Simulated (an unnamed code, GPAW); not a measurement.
# 1T-CaI2 bilayer, AB: dipole along the normal against field, fitted and tested on a withheld row

System: 1T-CaI2 bilayer, AB, 4 I and 2 Ca in the cell. Cell as run: a = 4.438, b = 4.438, c = 26.565 Å, angles 90.0, 90.0, 120.0°, 6 atoms.

Method: unnamed-code plane waves; layer without images along its normal, relaxation of atoms and in-plane cell, with D3(BJ) dispersion; induced dipole against applied field (GPAW 26.7.0 and the unnamed code). Settings shared by all rows: cutoff 400 eV. The levels nearest the Fermi level on the mesh lie 3.69 eV apart, so the slab is gapped there: the smearing puts the Fermi level inside the gap, and from either face the ionisation energy is the work function plus 2.4 eV. Both are Kohn-Sham levels on the mesh, and semilocal gaps are too small, so the affinity tends to come out too large and the ionisation energy too small. The layer's cell and atoms come from the relaxation; spin-orbit coupling and temperature are left out.

Computed values, one withheld:

```
field (V/Å)  dipole along the normal (e·Å)
       -0.2                        -0.1931
       -0.1                        -0.0965
      -0.05                        -0.0483
          0                         0.0005
       0.05                              ?
        0.1                         0.0965
        0.2                         0.1931
        0.3                         0.2898
```

Q: What dipole along the normal should the row at field = 0.05 V/Å hold? Fit a suitable law to the other rows.

**Law.** In a weak field the induced dipole is proportional to the field, so the points should lie on a straight line whose intercept is the permanent dipole. In symbols, p = c0 + c1 F, with dipole along the normal in e·Å.

**Fit.** Least squares on 7 rows: the means are 0.0357143 for F and 0.0345714 for the value; the sums about the means are Sxx = 0.183571 and Sxy = 0.177252. So c1 = Sxy/Sxx = 0.965576 and c0 = 0.0345714 − c1 × 0.0357143 = 8.6576e-5.

```
field (V/Å)  computed       fit  computed − fit
       -0.2   -0.1931  -0.19303        -0.00007
       -0.1   -0.0965  -0.09647        -0.00003
      -0.05   -0.0483  -0.04819        -0.00011
          0    0.0005   0.00009         0.00041
        0.1    0.0965   0.09664        -0.00014
        0.2    0.1931   0.19320        -0.00010
        0.3    0.2898   0.28976         0.00004
```

The slope, 0.966 e Å²/V, is the response of the cell; times 14.40 eV Å it is a polarisability volume α of 13.9 Å³. Over the cell's area of 17.06 Å², 4πα/A = 10.2 Å, which in a slab model is d (1 − 1/ε).

**Prediction.** At field = 0.05 V/Å the law predicts 0.04837 e·Å. The computed value is 0.0483 e·Å, within one unit of its last digit of the prediction. The row lies between fitted rows, so this is an interpolation. The miss is of the size of the rounding of the printed values.

Wall times in the study that this comes from, which may hold more runs than are used here (GPAW, whole script, PBE, CaI2, 6 atoms, k-mesh 9×9, cutoff 400 eV): 8 runs, 67 s to 2.9 min each, on 1 thread of Intel Xeon Platinum 8488C (Sapphire Rapids), shared host.

[Logs are printed without paths, hosts, clocks, repeated set-up lines and the standing remarks that a program may print on its own settings, such as how far it seeks lower states.]

[Hosts, paths, dates, database ids (printed as entryN), source tags and the programs' standing remarks are cut or masked in the printed files.]
